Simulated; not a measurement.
**2H-MoSe2 bilayer (2H stacking) in a perpendicular field**

What dipole does a perpendicular field induce in the 2H-MoSe2 bilayer (2H stacking), and does the gap follow? A positive field points along +c.

Calculated with an electronic-structure code; plane-wave DFT, PBE-D3(BJ), built-in PAW.

Report form: the programs' logs are mostly left out.

**1. Starting point**

The cell holds 6 atoms: 4 Se and 2 Mo. Cell: a = 3.320 Å, b = 3.320 Å, c = 51.362 Å, α = 90.0°, β = 90.0°, γ = 120.0°. Regions: layer 1: 2H-MoSe2, 3 atoms (2 Se and 1 Mo); layer 2: 2H-MoSe2, 3 atoms (2 Se and 1 Mo). Vacuum lies along c.

**2. Relaxing the slab**

The starting cell is a guess, so the in-plane lattice and the atoms are relaxed first, with the slab cut off from its images along the normal.

File input.yaml:

```yaml
crystal:
  lattice:
    - [3.32, 0.0, 0.0]
    - [-1.66, 2.8752043406, 0.0]
    - [0.0, 0.0, 51.362127347]
  atoms:
    - { symbol: Se, position: [0.3333333333, 0.6666666667, 0.4010737301] }
    - { symbol: Mo, position: [0.0, 0.0, 0.4354479262] }
    - { symbol: Se, position: [0.3333333333, 0.6666666667, 0.4698221222] }
    - { symbol: Se, position: [0.0, 0.0, 0.5301778778] }
    - { symbol: Mo, position: [0.3333333333, 0.6666666667, 0.5645520738] }
    - { symbol: Se, position: [0.0, 0.0, 0.5989262699] }
  periodic: [true, true, false]
kpoints:
  mp_grid: { grid: [12, 12, 1] }
hamiltonian:
  xc: pbe
  dispersion: d3bj
scf:
  occupations: { method: fermi_dirac, width: 0.05 }
  convergence: { dr2_threshold: 1.0e-09 }
relax:
  f_tol: 0.004
  max_steps: 90
  cell: {}
output:
  write_potential: true
  write_density: true
  volumetric_format: npy
```

Started as:

```sh
dft run input.yaml --threads 4 --pin off --max-ram 8192MiB --backend cpu --events-out ev --progress --plain --runs-dir out
```

Run time: 1.8 min. Hardware: 4 threads of Arm Neoverse N1, shared host; peak memory 1.2 GiB.

Relaxation path:

```
step  energy less that of the first step (eV)  largest force component (eV/Å)  volume (Å³)
   1                                   0.0000                          1.4845       490.29
   2                                  -0.0315                          1.7500       482.41
   3                                  -0.3480                          0.2019       478.16
   4                                  -0.3482                          0.0841       478.15
   5                                  -0.3538                          0.0051       478.38
   6                                  -0.3540                          0.0021       478.54
  7*                                  -0.3536                          0.0021       478.54
```

Relaxation steps marked * repeat the geometry before them on a plane-wave basis chosen anew for their cell, so energy and pressure can jump there.

Forces are held to the 12 operations that the run works with; a distortion that breaks them can't arise in this run.

```
cell as run  before  after  change
      a (Å)   3.320  3.280  -1.2 %
      b (Å)   3.320  3.280  -1.2 %
```

The atoms that moved most (Å, along periodic axes as changes of fractional coordinates times the final cell, across vacuum about the mean position):

```
atom     dx     dy      dz  length
 Se1  0.000  0.000   0.220   0.220
 Se6  0.000  0.000  -0.220   0.220
 Mo2  0.000  0.000   0.129   0.129
 Mo5  0.000  0.000  -0.129   0.129
 Se4  0.000  0.000  -0.038   0.038
 Se3  0.000  0.000   0.038   0.038
```

The relaxed structure:

```xyz
6
Lattice="3.2800 0.0000 0.0000 -1.6400 2.8406 0.0000 0.0000 0.0000 51.3621" Properties=species:S:1:pos:R:3
Se    0.0000    1.8937   20.8197
Mo    0.0000    0.0000   22.4944
Se    0.0000    1.8937   24.1689
Se    0.0000    0.0000   27.1933
Mo    0.0000    1.8937   28.8678
Se    0.0000    0.0000   30.5424
```

The lattice constant a goes from 3.320 to 3.280 Å.

**3. Single point, field 0, start network**

A sawtooth potential applies the field, turning back in the middle of the vacuum. With the dipole correction the typed value is the field outside the slab. The induced dipole is small, so the SCF threshold is tight.

The cell differs from the one that the last finished run ended in (c 51.362 → 27.723 Å).

File input.yaml:

```yaml
crystal:
  lattice:
    - [3.2799994076, 0.0, 0.0]
    - [-1.6399997038, 2.8405628114, 0.0]
    - [0.0, 0.0, 27.7227475651]
  atoms:
    - { symbol: Se, position: [0.3333333333, 0.6666666667, 0.3246431465] }
    - { symbol: Mo, position: [0.0, 0.0, 0.3850514462] }
    - { symbol: Se, position: [0.3333333333, 0.6666666667, 0.4454530536] }
    - { symbol: Se, position: [0.0, 0.0, 0.5545469464] }
    - { symbol: Mo, position: [0.3333333333, 0.6666666667, 0.6149485538] }
    - { symbol: Se, position: [0.0, 0.0, 0.6753568535] }
kpoints:
  mp_grid: { grid: [18, 18, 1] }
  band_path:
    path: [[0, 0, 0], [0.5, 0, 0], [0.33333333, 0.33333333, 0], [0, 0, 0]]
    npoints: 16
hamiltonian:
  xc: pbe
  dispersion: d3bj
scf:
  occupations: { method: fermi_dirac, width: 0.02585 }
  convergence: { dr2_threshold: 1.0e-10 }
efield:
  axis: 3
  dipole_correction: true
  ramp_position: 0.97
  ramp_width: 0.06
  amplitude: 0
output:
  dos: { projected: true, e_range: [-6, 5] }
  write_potential: true
  write_density: true
  volumetric_format: npy
  elf: true
```

It took 46 s on 4 threads; peak memory 0.97 GiB.

This step gave:

- gap on the k-mesh: 1.117 eV
- dipole along the normal: -4.21e-6 e·Å
- gap along the path: 1.094 eV
- smallest direct gap along the path: 1.512 eV
- ionisation energy, upper face: 5.035 eV
- electron affinity, upper face: 3.941 eV
- gap, the smaller of path and mesh: 1.094 eV

Running mean over a fixed 2.7 Å (it still follows the layers) of the planar mean; the ramp of the sawtooth is left out. Table of electron's electrostatic potential energy less the Fermi level by z:

z (Å), electron's electrostatic potential energy less the Fermi level (eV) and a bar from the least value:
```
        4        4.5 ##############################
        5        4.5 ##############################
        6        4.5 ##############################
        7        3.5 ############################
        8        0.0 #####################
        9       -4.6 ###########
       10       -9.9 
       11      -10.1 
       12       -7.1 ######
       13       -1.7 #################
       14       -0.8 ###################
       15       -2.6 ###############
       16       -8.8 ###
       17      -10.1 
       18       -9.2 ##
       19       -2.9 ###############
       20        1.0 #######################
       21        4.0 #############################
       22        4.5 ##############################
       23        4.5 ##############################
       24        4.5 ##############################
```

The density of states has structure finer than the step of the table below, so its rows give means over 0.2 eV, whole bins alone (the curve runs from -6 to 2.55 eV). Peaks (eV: height): -5.75: 11.7, -4.37: 22.2, -2.86: 13.1, -2.39: 10.7, -1.53: 10.1, 1.22: 15.4, 1.53: 15.7.

Table of density of states by energy, zero at the Fermi level of the run, which the smearing sets inside the gap; means over each step:

energy (eV), density of states (states/eV a cell) and a bar:
```
     -5.8        7.9 ######################
     -5.6        6.0 #################
     -5.4        4.2 ############
     -5.2        2.5 #######
     -5.0        1.5 ####
     -4.8        4.7 #############
     -4.6        5.4 ###############
     -4.4        8.7 ########################
     -4.2        3.2 #########
     -4.0        4.4 ############
     -3.8        5.5 ###############
     -3.6        7.4 ####################
     -3.4        4.4 ############
     -3.2        3.2 #########
     -3.0        3.5 ##########
     -2.8        6.9 ###################
     -2.6        7.3 ####################
     -2.4        7.8 ######################
     -2.2        5.1 ##############
     -2.0        5.0 ##############
     -1.8        4.3 ############
     -1.6        6.3 #################
     -1.4        6.8 ###################
     -1.2        5.0 ##############
     -1.0        2.8 ########
     -0.8        1.0 ###
     -0.6        0.3 #
     -0.4        0.0 
     -0.2        0.0 
      0.0        0.0 
      0.2        0.0 
      0.4        0.0 
      0.6        1.2 ###
      0.8        3.2 #########
      1.0        4.6 #############
      1.2        8.1 ######################
      1.4        7.4 #####################
      1.6       10.9 ##############################
      1.8        6.1 #################
      2.0        6.4 ##################
      2.2        5.2 ##############
      2.4        3.7 ##########
```

Projected DOS per atom over height of the atomic layer and energy from the Fermi level. Layers: Se Mo Se Se Mo Se from below.

Values in states/eV, 22 rows by 6 columns, each cell a mean:
```
0.51 1.05 0.56 0.56 1.05 0.51
0.59 1.50 0.73 0.73 1.50 0.59
0.91 3.14 0.73 0.73 3.14 0.91
0.59 2.38 0.41 0.41 2.38 0.59
0.20 1.03 0.28 0.28 1.03 0.20
0.01 0.04 0.01 0.01 0.04 0.01
0.00 0.00 0.00 0.00 0.00 0.00
0.00 0.01 0.01 0.01 0.01 0.00
0.03 0.32 0.11 0.11 0.32 0.03
0.37 1.37 0.41 0.41 1.37 0.37
0.72 1.71 0.59 0.59 1.71 0.72
0.79 0.78 0.78 0.78 0.78 0.79
1.07 1.14 1.02 1.02 1.14 1.07
1.10 1.17 1.11 1.11 1.17 1.10
0.50 0.74 0.52 0.52 0.74 0.50
0.79 1.16 0.83 0.83 1.16 0.79
0.93 0.86 0.77 0.77 0.86 0.93
1.01 0.90 0.85 0.85 0.90 1.01
0.98 0.88 0.99 0.99 0.88 0.98
0.30 0.22 0.30 0.30 0.22 0.30
0.83 0.70 0.67 0.67 0.70 0.83
1.05 1.11 1.28 1.28 1.11 1.05
```
Columns: height of the atomic layer (Å) from 9 to 18.7 (not evenly spaced); rows upwards: energy from the Fermi level (eV) from -5.96 to 2.5.

Electronic bands along the path, in eV, zero at the Fermi level of the run, which the smearing sets inside the gap:

```
  point  band 43  band 44  band 45  band 46  band 47  band 48  band 49  band 50
      Γ    -1.87    -1.87    -1.30    -0.53     2.10     2.10     2.16     2.16
halfway    -2.10    -1.99    -1.65    -1.58     0.89     1.27     1.42     1.58
      M    -1.56    -1.51    -1.48    -1.32     1.18     1.21     1.50     1.69
halfway    -2.88    -2.60    -1.10    -0.97     1.08     1.16     1.78     1.90
      K    -2.92    -2.92    -0.85    -0.73     0.78     0.78     1.44     2.03
halfway    -1.85    -1.80    -1.53    -1.50     0.59     1.04     1.40     1.45
      Γ    -1.87    -1.87    -1.30    -0.53     2.10     2.10     2.16     2.16
```

Electrostatic potential energy in the ca plane at fractional y = 0.667, with atoms of Se and Mo within 0.2 Å of it. With pseudopotentials it is smooth inside the atoms' cores, unlike the true potential.

Ten even steps from '0' (-40 eV) to '9' (8 eV), each cell a mean:
```
99999999999999999999988656789999999876788888
99999999999999999999998655789999999876688999
99999999999999999998888767888889999987788778
99999999999999999875568888875568999998886324
99999999999999999755656888755656899999872000
99999999999999999657755899746765899999860000
99999999999999999756755898746765899999861000
99999999999999999855557888864557999999874101
99999999999999999987778877887778999988887656
```
Columns run along c (16.0 Å, from fractional 0.07 to 0.64 of the cell; values clipped at the 3rd and 97th percentile), rows up along a (3.3 Å). Atoms in or near the plane, at fractional coordinates: Se at (0.32, 0.33), Se at (0.45, 0.33), Mo at (0.61, 0.33).

Valence density in the ca plane at fractional y = 0.667, with atoms of Se and Mo within 0.2 Å of it. It is the smooth field of the valence electrons, not physical close to the nuclei.

Ten steps, logarithmic in the rise over the least value, from '0' (0 e/Å³) to '9' (30 e/Å³), each cell a mean:
```
00000000000000000001111222111100000112211111
00000000000000000000111222111000000112211111
00000000000000000011111121111110000111111111
00000000000000000123322111123321000011112343
00000000000000000246742111236752100000124565
00000000000000001259962111248973100000125666
00000000000000000258862111237973100000124666
00000000000000000124432111124532100001113454
00000000000000000012221111112211000011111222
```
Columns run along c (16.0 Å, from fractional 0.07 to 0.64 of the cell), rows up along a (3.3 Å). Atoms in or near the plane, at fractional coordinates: Se at (0.32, 0.33), Se at (0.45, 0.33), Mo at (0.61, 0.33).

ELF in the ca plane at fractional y = 0.667, with atoms of Se and Mo within 0.2 Å of it. It is the smooth field of the valence electrons, not physical close to the nuclei.

Ten even steps from '0' (0.00) to '9' (0.89), each cell a mean:
```
00000000000000000123432233124431003777764323
00000000000000000012221233112211004788775333
00000000000000012456653222246654102677763222
00000000000000257888886322478888511345533454
00000000000002479997577423676689830013325777
00000000000012589984257423673269940001237657
00000000000002589995367423674379940012226767
00000000000001368998787422588789720134434676
00000000000000125777775222367776301466652232
```
Columns run along c (16.0 Å, from fractional 0.07 to 0.64 of the cell), rows up along a (3.3 Å). Atoms in or near the plane, at fractional coordinates: Se at (0.32, 0.33), Se at (0.45, 0.33), Mo at (0.61, 0.33).

The gap is 1.09 eV, with the valence edge 5.04 eV and the conduction edge 3.94 eV under the upper vacuum level.

**4. Single point, field 0.1 V/Å**

Edit input.yaml of step 3 so:

```diff
@@ -26,7 +26,6 @@
   dipole_correction: true
-  ramp_position: 0.97
-  ramp_width: 0.06
-  amplitude: 0
+  ramp_position: 0.9603
+  ramp_width: 0.0794
+  amplitude: 0.1
 output:
-  dos: { projected: true, e_range: [-6, 5] }
   write_potential: true
@@ -34,2 +33 @@
   volumetric_format: npy
-  elf: true
```

Elapsed: 50 s, on 4 threads; peak memory 0.93 GiB; 3.3 min of CPU time.

The dipole is 0.0579 e·Å, and the gap 1.091 eV.

**5. Atoms held, field -0.1 V/Å**

Edit input.yaml of step 4 so:

```diff
@@ -28,3 +28,3 @@
   ramp_width: 0.0794
-  amplitude: 0.1
+  amplitude: -0.1
 output:
```

It took 50 s on 4 threads; peak memory 0.93 GiB.

The dipole is -0.0579 e·Å, and the gap 1.091 eV.

**6. Atoms held, field 0.2 V/Å**

Edit input.yaml of step 5 so:

```diff
@@ -28,3 +28,3 @@
   ramp_width: 0.0794
-  amplitude: -0.1
+  amplitude: 0.2
 output:
```

It took 50 s on 4 threads; peak memory 0.92 GiB; 3.2 min of CPU time.

The dipole is 0.116 e·Å, and the gap 1.080 eV.

**7. Atoms held, field 0.3 V/Å**

Edit input.yaml of step 6 so:

```diff
@@ -26,5 +26,5 @@
   dipole_correction: true
-  ramp_position: 0.9603
-  ramp_width: 0.0794
-  amplitude: 0.2
+  ramp_position: 0.9577
+  ramp_width: 0.0845
+  amplitude: 0.3
 output:
```

The job ended after 51 s (4 threads; peak memory 0.93 GiB).

The dipole is 0.174 e·Å, and the gap 1.062 eV.

**8. Response, atoms held**

This step: plane-wave DFT, PBE-D3(BJ), built-in PAW; response to a field along the normal, atoms held.

The dipoles give the slope, and the difference of two potentials shows where the field is screened.

This step gave:

| Quantity | Value |
| --- | --- |
| equivalent conductor thickness p/(ε₀AE) | 11.25 Å |
| distance between the outer atoms | 9.723 Å |

The dipole of the cell by applied field:

```
applied field (V/Å)  dipole of the cell (e·Å)
             -0.100                   -0.0579
              0.000                   -4.2e-6
              0.100                    0.0579
              0.200                     0.116
              0.300                     0.174
```

Local field over the applied field, running mean. From the potentials at -0.1 and 0.1 V/Å; running mean over 2.8 Å. Table of local field over applied field by z:

z (Å), local field over applied field and a bar:
```
      4.5      0.998 ##############################
      5.0      0.993 ##############################
      5.5      0.982 #############################
      6.0      0.952 #############################
      6.5      0.884 ##########################
      7.0      0.764 #######################
      7.5      0.613 ##################
      8.0      0.450 #############
      8.5      0.291 ########
      9.0      0.161 ####
      9.5      0.081 ##
     10.0      0.046 #
     10.5      0.031 
     11.0      0.032 
     11.5      0.048 #
     12.0      0.077 #
     12.5      0.128 ###
     13.0      0.182 #####
     13.5      0.213 ######
     14.0      0.218 ######
     14.5      0.199 #####
     15.0      0.153 ####
     15.5      0.098 ##
     16.0      0.058 #
     16.5      0.038 
     17.0      0.029 
     17.5      0.038 
     18.0      0.062 #
     18.5      0.119 ###
     19.0      0.228 ######
     19.5      0.377 ###########
     20.0      0.541 ################
     20.5      0.699 #####################
     21.0      0.837 #########################
     21.5      0.928 ############################
     22.0      0.972 #############################
     22.5      0.990 ##############################
     23.0      0.996 ##############################
     23.5      0.999 ##############################
```

Electrons, planar mean, per unit field. Induced electron density against z:

```
z (Å)  induced electron density (e/Å³ per V/Å)
    5                                   2.3e-5
    6                                   1.9e-4
    7                                  0.00127
    8                                  0.00349
    9                                   8.1e-4
   10                                  -5.5e-4
   11                                   2.2e-4
   12                                  -4.6e-4
   13                                 -0.00142
   14                                   5.8e-4
   15                                   9.1e-4
   16                                   8.1e-5
   17                                  -2.0e-4
   18                                   1.1e-4
   19                                 -0.00100
   20                                 -0.00328
   21                                  -7.8e-4
   22                                  -1.1e-4
   23                                  -1.3e-5
```

The smaller of the gaps on the path and on the k-mesh, counted as 0 under 0.03 eV. The gap by applied field:

```
applied field (V/Å)  gap (eV)
             -0.100      1.09
              0.000      1.09
              0.100      1.09
              0.200      1.08
              0.300      1.06
```

By hand: between -0.1 and 0.1 V/Å the dipole changes by 0.1158 e·Å, a slope of 0.5792 e·Å²/V. A perfect conductor of thickness t has p = ε₀AEt, so t = 180.95 × 0.5792 / 9.317 = 11.25 Å (e/ε₀ = 180.95 V·Å, A in Å²).

The induced dipole is that of a conductor 11.25 Å thick.

**9. Summary of results**

| Item | Value |
| --- | --- |
| gap without field | 1.09 eV |
| ionisation energy, upper face | 5.04 eV |
| electron affinity, upper face | 3.94 eV |
| equivalent conductor thickness, atoms held | 11.2 Å |

In words: The induced dipole equals that of a perfect conductor 11.25 Å thick, while the outer atoms lie 9.72 Å apart; an out-of-plane ε follows only once a thickness t is chosen, by 1 − 1/ε = 11.25 Å / t. The gap goes from 1.09 eV to 1.06 eV at 0.3 V/Å. Semilocal functionals give gaps that are too small, and excitons are not included. Spin-orbit coupling is left out, which matters for the bands of elements this heavy.

[Logs are printed without paths, hosts, clocks, repeated set-up lines and the standing remarks that a program may print on its own settings, such as how far it seeks lower states.]

[Hosts, paths, dates, database ids (printed as entryN), source tags and the programs' standing remarks are cut or masked in the printed files.]

[Maps of the electrostatic potential energy from the program leave out the sawtooth potential of an applied field or a dipole correction, so their vacuum need not be flat; planar profiles and work functions include it.]
